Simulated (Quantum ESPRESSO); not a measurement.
# Energy and gap at +3 % biaxial strain: 2H-WSSe, 1 layer

Method. Quantum ESPRESSO 7.5 driven by ASE, PBE, GBRV ultrasoft, ESM (bc1); atomic heights clamped; cell area 9.161 Å² at zero strain.

```tsv
strain (%)	energy (meV a cell)	gap on the mesh (eV)
−3	116.68	1.799
−1.5	28.92	1.810
0	0.00	1.695
+1.5	23.27	1.506
```

To predict: What are energy and gap at +3 %, and how stiff is the sheet?

**Fit.** About zero, E'' = (28.92 + 23.27 − 2 × 0.00)/1.5² = 23.20 meV per %² and E' = (23.27 − 28.92)/3 = −1.88 meV per %. With E = A K ε², where K = (C11 + C22)/2 + C12 (C11 + C12 for a hexagonal sheet), K = 23.20 × 10/(2 × 9.161) × 16.02 = 203 N/m. The parabola gives E(+3 %) = 0.00 + 3 × (−1.88) + 4.5 × 23.20 = 98.7 meV. Continuing the last slope, the gap is 2 × 1.506 − 1.695 = 1.317 eV.

What the calculation gave: E = 93.6 meV and the gap 1.281 eV. The parabola misses by +5.1 meV, too high, since bonds soften under tension. The gap's line misses by +0.036 eV: the gap is not linear in strain.

Caveats: Clamped heights stiffen sheets with several planes. Semilocal gap, no spin-orbit coupling.

Measured cost: 9.1 min on 2 MPI ranks of Arm Neoverse N1, shared host (Quantum ESPRESSO, whole script of 5 runs, PBE, WSeS, k-mesh 12×12×1, cutoff 40 Ry).

[Logs are printed without paths, hosts, clocks, repeated set-up lines and the standing remarks that a program may print on its own settings, such as how far it seeks lower states.]
